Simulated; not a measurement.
**Band extrema and thermoelectric coefficients of In3GaN4 (ordered alloy, x = 0.25, cubic ordering, run in its primitive cell, cell built by hand)**

Aim: where do the bands of In3GaN4 (ordered alloy, x = 0.25, cubic ordering, run in its primitive cell, cell built by hand) have their extrema, how heavy are electrons and holes, and what Seebeck coefficient follows?

Calculated with an electronic-structure code; DFT r2SCAN, scalar-relativistic, plane waves, PAW; PAW set soft_1.

Most raw output is cut from this account.

The structure was built from a prototype and need not be the compound's stable phase.

## Step 1: Starting point

It takes space group P-43m (No. 215, cubic). Conventional cell: a = 4.860 Å, b = 4.860 Å, c = 4.860 Å, α = 90.00°, β = 90.00°, γ = 90.00°. Nearest to Ga lie 4 N at 2.10 Å. Nearest to In lie 4 N at 2.10 Å. N has 1 Ga at 2.10 Å and 3 In at 2.10 Å nearest. Farther neighbours and most contacts between anions are not listed.

As a file:

```cif
data_structure
_symmetry_space_group_name_H-M 'P-43m'
_symmetry_Int_Tables_number 215
_cell_length_a 4.8600
_cell_length_b 4.8600
_cell_length_c 4.8600
_cell_angle_alpha 90.000
_cell_angle_beta 90.000
_cell_angle_gamma 90.000
_cell_volume 114.79
loop_
_atom_site_label
_atom_site_type_symbol
_atom_site_symmetry_multiplicity
_atom_site_Wyckoff_symbol
_atom_site_fract_x
_atom_site_fract_y
_atom_site_fract_z
_atom_site_occupancy
Ga1 Ga 1 a 0.00000 0.00000 0.00000 1
In1 In 3 c 0.00000 0.50000 0.50000 1
N1 N 4 e 0.25000 0.25000 0.25000 1
```

## Step 2: A first look on a coarse mesh

A cheap first run: it tells metal from semiconductor and sets the mesh and the occupations of what follows.

The input, input.yaml:

```yaml
crystal:
  lattice:
    - [4.86, 0.0, 0.0]
    - [0.0, 4.86, 0.0]
    - [0.0, 0.0, 4.86]
  atoms:
    - { symbol: Ga, position: [0.0, 0.0, 0.0] }
    - { symbol: In, position: [0.0, 0.5, 0.5] }
    - { symbol: In, position: [0.5, 0.0, 0.5] }
    - { symbol: In, position: [0.5, 0.5, 0.0] }
    - { symbol: "N", position: [0.25, 0.25, 0.25] }
    - { symbol: "N", position: [0.25, 0.75, 0.75] }
    - { symbol: "N", position: [0.75, 0.25, 0.75] }
    - { symbol: "N", position: [0.75, 0.75, 0.25] }
kpoints:
  mp_grid: { grid: [4, 4, 4] }
hamiltonian:
  xc: r2scan
  pseudopotentials: { kind: paw, paw: { folder: soft_1 } }
scf:
  occupations: { method: gaussian, width: 0.1 }
output:
  forces: true
  stress: true
  eigenvalues: true
```

Command:

```bash
> dft run input.yaml --threads 8 --pin off --max-ram 16384MiB --backend cpu --events-out ev --progress --plain --runs-dir out
```

Wall time 2.6 s (8 threads of AMD EPYC 7B13 (Zen 3), shared host); peak memory 0.75 GiB.

A gap read on the k-mesh alone can miss the band edges.

This step gave:

```yaml
free_energy: -22166.0749 eV
energy_at_zero_smearing: -22166.0746 eV
smearing_term_ts: 6.33e-4 eV
pressure: 3.670 GPa
energy_per_atom: -2770.7593 eV
volume_per_atom: 14.35 Å³/atom
vbm_k: 0, 0, 0
cbm_k: 0, 0, 0
gap_on_the_ground_state_mesh: 0.2487 eV
direct_gap_on_the_ground_state_mesh: 0.2487 eV
```

Force by atom:

| atom | x (eV/Å) | y (eV/Å) | z (eV/Å) | size |
| --- | --- | --- | --- | --- |
| Ga1 | 0.00 | 0.00 | 0.00 | 0.00 |
| In2 | 0.00 | 0.00 | 0.00 | 0.00 |
| In3 | 0.00 | 0.00 | 0.00 | 0.00 |
| In4 | 0.00 | 0.00 | 0.00 | 0.00 |
| N5 | -1.22 | -1.22 | -1.22 | 2.11 |
| N6 | -1.22 | 1.22 | 1.22 | 2.11 |
| N7 | 1.22 | -1.22 | 1.22 | 2.11 |
| N8 | 1.22 | 1.22 | -1.22 | 2.11 |

The cell starts compressed (3.7 GPa), and the mesh shows a gap of 0.25 eV.

## Step 3: Rough relaxation

The start is far from rest, so a rough relaxation on the coarse mesh comes first.

Edit input.yaml of step 2 so:

```diff
@@ -25 +25,6 @@
   eigenvalues: true
+relax:
+  adjacent_minimum: "off"
+  f_tol: 0.05
+  max_steps: 80
+  cell: { stress_tol: 0.5 }
```

The job ended after 6.6 s (8 threads; peak memory 0.76 GiB; 44 s of CPU time).

Relaxation path:

| step | energy less that of the first step (eV) | largest force component (eV/Å) | pressure (GPa) | volume (Å³) |
| --- | --- | --- | --- | --- |
| 1 | 0.0000 | 1.2159 | 3.67 | 114.79 |
| 2 | -0.5491 | 0.3340 | -2.07 | 117.50 |
| 3 | -0.5880 | 0.1811 | 1.52 | 114.42 |
| 4 | -0.6031 | 0.0020 | 0.09 | 115.53 |
| 5* | -0.6033 | 0.0021 | 0.09 | 115.53 |

Relaxation steps marked * repeat the geometry before them on a plane-wave basis chosen anew for their cell, so energy and pressure can jump there.

The run keeps the 24 symmetry operations that it works with, so distortions that break them were not tested.

| conventional cell, symmetrised | before | after | change |
| --- | --- | --- | --- |
| a (Å) | 4.860 | 4.870 | +0.2 % |
| b (Å) | 4.860 | 4.870 | +0.2 % |
| c (Å) | 4.860 | 4.870 | +0.2 % |
| volume (Å³/atom) | 14.35 | 14.44 | +0.6 % |

The atoms that moved most (Å, as changes of fractional coordinates times the final cell):

| atom | dx | dy | dz | length |
| --- | --- | --- | --- | --- |
| N5 | -0.076 | -0.076 | -0.076 | 0.132 |
| N8 | 0.076 | 0.076 | -0.076 | 0.132 |
| N6 | -0.076 | 0.076 | 0.076 | 0.132 |
| N7 | 0.076 | -0.076 | 0.076 | 0.132 |

Final coordinates:

```cif
data_structure
_symmetry_space_group_name_H-M 'P 1'
_symmetry_Int_Tables_number 1
_cell_length_a 4.8704
_cell_length_b 4.8704
_cell_length_c 4.8704
_cell_angle_alpha 90.000
_cell_angle_beta 90.000
_cell_angle_gamma 90.000
_cell_volume 115.53
loop_
_atom_site_label
_atom_site_type_symbol
_atom_site_fract_x
_atom_site_fract_y
_atom_site_fract_z
_atom_site_occupancy
Ga1 Ga 0.00000 0.00000 0.00000 1
In2 In 0.00000 0.50000 0.50000 1
In3 In 0.50000 0.00000 0.50000 1
In4 In 0.50000 0.50000 0.00000 1
N5 N 0.23430 0.23430 0.23430 1
N6 N 0.23430 0.76570 0.76570 1
N7 N 0.76570 0.23430 0.76570 1
N8 N 0.76570 0.76570 0.23430 1
```

This step gave:

```yaml
free_energy: -22166.6782 eV
energy_at_zero_smearing: -22166.6779 eV
pressure: 0.09183 GPa
energy_per_atom: -2770.8347 eV
volume_per_atom: 14.44 Å³/atom
gap_on_the_ground_state_mesh: 0.2735 eV
direct_gap_on_the_ground_state_mesh: 0.2735 eV
```

The relaxation ends with a largest force component of 0.0021 eV/Å and a pressure of 0.09 GPa.

## Step 4: Relaxation

Gaps and masses hang on the geometry, which is therefore relaxed at this level first.

The input, input.yaml:

```yaml
crystal:
  lattice:
    - [4.870392407, 0.0, 0.0]
    - [0.0, 4.870392407, 0.0]
    - [0.0, 0.0, 4.870392407]
  atoms:
    - { symbol: Ga, position: [0.0, 0.0, 0.0] }
    - { symbol: In, position: [0.0, 0.5, 0.5] }
    - { symbol: In, position: [0.5, 0.0, 0.5] }
    - { symbol: In, position: [0.5, 0.5, 0.0] }
    - { symbol: "N", position: [0.2343007526, 0.2343007526, 0.2343007526] }
    - { symbol: "N", position: [0.2343007526, 0.7656992474, 0.7656992474] }
    - { symbol: "N", position: [0.7656992474, 0.2343007526, 0.7656992474] }
    - { symbol: "N", position: [0.7656992474, 0.7656992474, 0.2343007526] }
kpoints:
  mp_grid: { grid: [6, 6, 6] }
hamiltonian:
  xc: r2scan
  pseudopotentials: { kind: paw, paw: { folder: soft_1 } }
scf:
  occupations: { method: gaussian, width: 0.01 }
output:
  forces: true
  stress: true
  eigenvalues: true
  write_density: true
  write_potential: true
  elf: true
  volumetric_format: npy
relax:
  adjacent_minimum: "off"
  f_tol: 0.005
  max_steps: 80
  cell: { stress_tol: 0.05 }
```

It took 7.3 s on 8 threads; peak memory 0.87 GiB; 52 s of CPU time.

Little changed from the start: no atom moved by 0.005 Å and no cell edge by 0.1 %.

Numbers from this step:

| Property | Result |
| --- | --- |
| free energy | -22166.6867 eV |
| pressure | -0.007535 GPa |
| energy per atom | -2770.8358 eV |
| volume per atom | 14.45 Å³/atom |
| gap on the ground-state mesh | 0.2715 eV |
| direct gap on the ground-state mesh | 0.2715 eV |

Valence density in the ac plane at fractional y = 0.000, with atoms of Ga and In within 0.2 Å of it. It is the smooth field of the valence electrons, not physical close to the nuclei.

Values in e/Å³, 14 rows by 14 columns, each cell a mean:
```
20  5  1  0  0  0  0  0  0  0  0  0  2 11
 2  1  0  0  0  0  0  0  0  0  0  0  1  2
 0  0  0  0  0  0  0  0  0  0  0  0  0  0
 0  0  0  0  0  0  0  0  0  0  0  0  0  0
 0  0  0  0  0  1  1  2  1  0  0  0  0  0
 0  0  0  0  0  2  5  6  4  1  0  0  0  0
 0  0  0  0  1  3  8 10  6  2  0  0  0  0
 0  0  0  0  0  3  7  8  5  1  0  0  0  0
 0  0  0  0  0  1  3  3  2  1  0  0  0  0
 0  0  0  0  0  0  0  1  0  0  0  0  0  0
 0  0  0  0  0  0  0  0  0  0  0  0  0  0
 1  1  0  0  0  0  0  0  0  0  0  0  0  1
 9  3  1  0  0  0  0  0  0  0  0  0  1  5
37  9  1  0  0  0  0  0  0  0  0  0  2 20
```
Columns run along a (4.9 Å), rows up along c (4.9 Å). Atoms in or near the plane, at fractional coordinates: Ga at (0.00, 0.00), In at (0.50, 0.50).

ELF in the ac plane at fractional y = 0.000, with atoms of Ga and In within 0.2 Å of it. It is the smooth field of the valence electrons, not physical close to the nuclei.

Values, 14 rows by 14 columns, each cell a mean:
```
0.02 0.08 0.18 0.18 0.13 0.06 0.03 0.02 0.04 0.08 0.16 0.18 0.15 0.04
0.12 0.17 0.24 0.32 0.28 0.15 0.06 0.05 0.09 0.21 0.32 0.29 0.21 0.15
0.17 0.21 0.36 0.47 0.42 0.24 0.12 0.10 0.15 0.32 0.46 0.44 0.29 0.18
0.12 0.22 0.39 0.48 0.39 0.21 0.16 0.16 0.16 0.28 0.45 0.46 0.32 0.16
0.06 0.13 0.27 0.33 0.22 0.19 0.20 0.19 0.20 0.19 0.28 0.32 0.21 0.08
0.03 0.06 0.12 0.16 0.18 0.18 0.07 0.04 0.11 0.20 0.16 0.15 0.09 0.04
0.02 0.03 0.07 0.12 0.19 0.13 0.01 0.00 0.04 0.19 0.16 0.10 0.05 0.02
0.02 0.04 0.09 0.14 0.18 0.15 0.03 0.01 0.07 0.20 0.16 0.12 0.06 0.03
0.04 0.09 0.20 0.24 0.18 0.20 0.15 0.13 0.18 0.19 0.21 0.24 0.15 0.06
0.09 0.18 0.35 0.43 0.32 0.18 0.18 0.19 0.18 0.22 0.39 0.42 0.28 0.13
0.15 0.22 0.40 0.50 0.43 0.24 0.14 0.12 0.16 0.33 0.48 0.47 0.32 0.18
0.17 0.20 0.28 0.40 0.35 0.20 0.09 0.07 0.12 0.27 0.39 0.36 0.24 0.18
0.05 0.12 0.20 0.22 0.18 0.09 0.04 0.03 0.06 0.13 0.22 0.21 0.17 0.08
0.12 0.05 0.17 0.15 0.09 0.04 0.02 0.02 0.03 0.06 0.12 0.17 0.12 0.02
```
Columns run along a (4.9 Å), rows up along c (4.9 Å). Atoms in or near the plane, at fractional coordinates: Ga at (0.00, 0.00), In at (0.50, 0.50).

Electrostatic potential energy in the ac plane at fractional y = 0.000, with atoms of Ga and In within 0.2 Å of it. With pseudopotentials it is smooth inside the atoms' cores, unlike the true potential.

Values in eV, 14 rows by 14 columns, each cell a mean:
```
 38  25   3   7  13  14  14  14  14  14  11   4  10  35
 14   5   3  10  13  14  14  13  14  13  12   7   2  10
  3   5   9  12  13  12  11  11  12  13  12  11   7   4
 11  12  12  12  11   8   5   3   6  10  12  12  12  11
 14  14  13  12   8  -4 -15 -17 -11   2  10  13  13  14
 14  14  13  10   0 -19 -26 -26 -24 -11   6  12  14  14
 14  14  13   9  -5 -24 -26 -26 -26 -17   3  11  13  14
 14  14  13  10  -3 -22 -26 -26 -26 -15   5  11  14  14
 14  14  13  11   5 -12 -22 -24 -19  -4   8  12  14  14
 12  13  13  12  10   5  -3  -5   0   8  11  13  13  13
  6   8  11  12  12  11  10   9  10  12  12  12  10   7
  5   2   6  11  13  13  13  13  13  13  12   9   3   3
 31  16   2   8  13  14  14  14  14  14  12   5   5  25
 38  31   5   6  12  14  14  14  14  14  11   3  14  38
```
Columns run along a (4.9 Å; values clipped at the 3rd and 97th percentile), rows up along c (4.9 Å). Atoms in or near the plane, at fractional coordinates: Ga at (0.00, 0.00), In at (0.50, 0.50).

## Step 5: Tighter thresholds

The runs that follow take small differences, which need a base closer to rest than an ordinary relaxation gives.

The input, input.yaml:

```yaml
crystal:
  lattice:
    - [4.8717637893, 0.0, 0.0]
    - [0.0, 4.8717637893, 0.0]
    - [0.0, 0.0, 4.8717637893]
  atoms:
    - { symbol: Ga, position: [0.0, 0.0, 0.0] }
    - { symbol: In, position: [0.0, 0.5, 0.5] }
    - { symbol: In, position: [0.5, 0.0, 0.5] }
    - { symbol: In, position: [0.5, 0.5, 0.0] }
    - { symbol: "N", position: [0.2342652694, 0.2342652694, 0.2342652694] }
    - { symbol: "N", position: [0.2342652694, 0.7657347306, 0.7657347306] }
    - { symbol: "N", position: [0.7657347306, 0.2342652694, 0.7657347306] }
    - { symbol: "N", position: [0.7657347306, 0.7657347306, 0.2342652694] }
kpoints:
  mp_grid: { grid: [6, 6, 6] }
hamiltonian:
  xc: r2scan
  pseudopotentials: { kind: paw, paw: { folder: soft_1 } }
scf:
  occupations: { method: fixed }
output:
  forces: true
  stress: true
  eigenvalues: true
relax:
  adjacent_minimum: "off"
  f_tol: 0.001
  max_steps: 60
  cell: { stress_tol: 0.01 }
```

Run time: 6.8 s. Hardware: 8 threads; peak memory 0.83 GiB; 48 s of CPU time.

Little changed from the start: no atom moved by 0.005 Å and no cell edge by 0.1 %.

This step gave:

```
pressure                            : 0.003813 GPa
gap on the ground-state mesh        : 0.2717 eV
direct gap on the ground-state mesh : 0.2717 eV
```

## Step 6: Bands over the whole zone

A mesh of 10×10×10 points at fixed density shows where the extrema lie and feeds the interpolation.

The input, input.yaml:

```yaml
crystal:
  lattice:
    - [4.8716484393, 0.0, 0.0]
    - [0.0, 4.8716484393, 0.0]
    - [0.0, 0.0, 4.8716484393]
  atoms:
    - { symbol: Ga, position: [0.0, 0.0, 0.0] }
    - { symbol: In, position: [0.0, 0.5, 0.5] }
    - { symbol: In, position: [0.5, 0.0, 0.5] }
    - { symbol: In, position: [0.5, 0.5, 0.0] }
    - { symbol: "N", position: [0.234277151, 0.234277151, 0.234277151] }
    - { symbol: "N", position: [0.234277151, 0.765722849, 0.765722849] }
    - { symbol: "N", position: [0.765722849, 0.234277151, 0.765722849] }
    - { symbol: "N", position: [0.765722849, 0.765722849, 0.234277151] }
kpoints:
  mp_grid: { grid: [6, 6, 6] }
  band_path:
    path:
      - [[0.0, 0.0, 0.0], [0.0, 0.5, 0.0], [0.5, 0.5, 0.0], [0.0, 0.0, 0.0], [0.5, 0.5, 0.5], [0.0, 0.5, 0.0]]
      - [[0.5, 0.5, 0.5], [0.5, 0.5, 0.0]]
    npoints: 8
hamiltonian:
  xc: r2scan
  pseudopotentials: { kind: paw, paw: { folder: soft_1 } }
scf:
  occupations: { method: gaussian, width: 0.01 }
  n_extra_bands: 14
output:
  eigenvalues: true
  boltztrap: { nscf_kmesh: [10, 10, 10] }
checkpoint:
  read: start.run
  write: ck
  compress: false
  write_wavefunctions: false
  write_every: 100000
```

Run time: 7.7 s. Hardware: 8 threads; peak memory 0.98 GiB; 58 s of CPU time.

The electronic bands at the labelled points (eV, zero at the Fermi level of the run; v1 is the highest filled band, c1 the lowest empty one):

| point | v4 | v3 | v2 | v1 | c1 | c2 | c3 | c4 |
| --- | --- | --- | --- | --- | --- | --- | --- | --- |
| Γ | -2.31 | -0.14 | -0.14 | -0.14 | 0.14 | 3.35 | 3.35 | 3.35 |
| halfway | -2.15 | -1.72 | -0.47 | -0.47 | 1.86 | 3.54 | 4.33 | 4.33 |
| X | -1.54 | -1.54 | -1.15 | -1.15 | 3.27 | 3.40 | 5.73 | 5.73 |
| halfway | -1.77 | -1.75 | -1.05 | -0.85 | 3.64 | 4.07 | 5.82 | 5.83 |
| M | -1.18 | -1.18 | -1.09 | -0.57 | 4.24 | 5.07 | 5.07 | 6.05 |
| halfway | -2.03 | -1.92 | -0.90 | -0.28 | 2.49 | 4.33 | 4.52 | 4.78 |
| Γ | -2.31 | -0.14 | -0.14 | -0.14 | 0.14 | 3.35 | 3.35 | 3.35 |
| halfway | -1.85 | -1.60 | -0.53 | -0.53 | 2.68 | 4.72 | 4.77 | 4.77 |
| R | -0.84 | -0.84 | -0.72 | -0.72 | 3.07 | 3.79 | 3.79 | 3.79 |
| halfway | -1.27 | -1.26 | -1.08 | -0.95 | 3.53 | 4.12 | 5.41 | 5.48 |
| X | -1.54 | -1.54 | -1.15 | -1.15 | 3.27 | 3.40 | 5.73 | 5.73 |
| jump to R | -0.84 | -0.84 | -0.72 | -0.72 | 3.07 | 3.79 | 3.79 | 3.79 |
| halfway | -1.13 | -1.13 | -1.00 | -0.61 | 3.69 | 4.46 | 4.46 | 4.66 |
| M | -1.18 | -1.18 | -1.09 | -0.57 | 4.24 | 5.07 | 5.07 | 6.05 |

The path shows a direct gap of 0.27 eV (valence top at Γ, conduction bottom at Γ).

## Step 7: Curvature at the band edges

Central differences along 13 directions give the curvature at each extremum. Two step lengths are used, which the caption names.

input.yaml, the sections that differ from step 6:

```yaml
kpoints:
  mp_grid: { grid: [6, 6, 6] }
output:
  eigenvalues: true
  eigenstates:
    kpoints:
      - [0.0, 0.0, 0.0]
      - [0.006202775, 0.0, 0.0]
      - [0.0, 0.006202775, 0.0]
      - [0.0, 0.0, 0.006202775]
      - [0.004386025, 0.004386025, 0.0]
      - [0.004386025, -0.004386025, 0.0]
      - [0.004386025, 0.0, 0.004386025]
      - [0.004386025, 0.0, -0.004386025]
      [... 98 more points cut here ...]
# crystal, hamiltonian, scf, checkpoint: as in step 6
```

Run time: 9.6 s. Hardware: 8 threads; peak memory 1.1 GiB.

This step gave:

```
gap                             : 0.2717 eV
least direct gap at the extrema : 0.2717 eV
```

Principal masses from central differences at 0.008 and 0.03 1/Å; none where several bands meet, where no mass tensor could be fitted or where the gap at the point is too small for a parabola. Band extrema:

| band | point | k1 | k2 | k3 | valleys in the zone | degeneracy | E - E_VBM (eV) | direct gap there (eV) | m1 (m_e) | m2 (m_e) | m3 (m_e) | DOS mass of one valley (m_e) | conductivity mass (m_e) | non-parabolicity (1/eV) |
| --- | --- | --- | --- | --- | --- | --- | --- | --- | --- | --- | --- | --- | --- | --- |
| conduction | Γ | 0 | 0 | 0 | 1 | 1 | 0.2717 | 0.2717 | 0.0329 | 0.0329 | 0.0329 | 0.0329 | 0.0329 | 3.3 |
| valence | Γ | 0 | 0 | 0 | 1 | 3 | 0 | 0.2717 | - | - | - | - | - | - |

Cartesian directions of the cell. Directional masses, by row:

| band | point | branch from the edge | offset from the edge (eV) | m along 100 (m_e) | m along 010 (m_e) | m along 001 (m_e) | m along 110 (m_e) | m along 101 (m_e) | m along 011 (m_e) | m along 111 (m_e) |
| --- | --- | --- | --- | --- | --- | --- | --- | --- | --- | --- |
| conduction | Γ | 1 | 0 | 0.0329 | 0.0329 | 0.0329 | 0.0329 | 0.0329 | 0.0329 | 0.0329 |
| valence | Γ | 1 | 0 | 1.25 | 1.25 | 1.25 | 10.2 | 10.2 | 10.2 | 3 |
| valence | Γ | 2 | 0 | 1.25 | 1.25 | 1.25 | 1.24 | 1.24 | 1.24 | 3 |
| valence | Γ | 3 | 0 | 0.0334 | 0.0334 | 0.0334 | 0.0326 | 0.0326 | 0.0326 | 0.0324 |

Band alignment, in eV, zero at the valence-band maximum:

|  | energy (eV) |
| --- | --- |
| conduction Γ | 0.27 |
| valence Γ | 0.00 |
| valence Γ | 0.00 |
| valence Γ | 0.00 |

The refined gap is 0.272 eV, within a few meV of the value on the ground-state mesh. The valence top is threefold here, which spin–orbit coupling would split.

[end of part 1 of 2]

[Launcher and loader lines and one remark on files are left out of these logs.]

[Logs are printed without paths, hosts, clocks, repeated set-up lines and the standing remarks that a program may print on its own settings, such as how far it seeks lower states.]

[Hosts, paths, dates, database ids (printed as entryN), source tags and the programs' standing remarks are cut or masked in the printed files.]
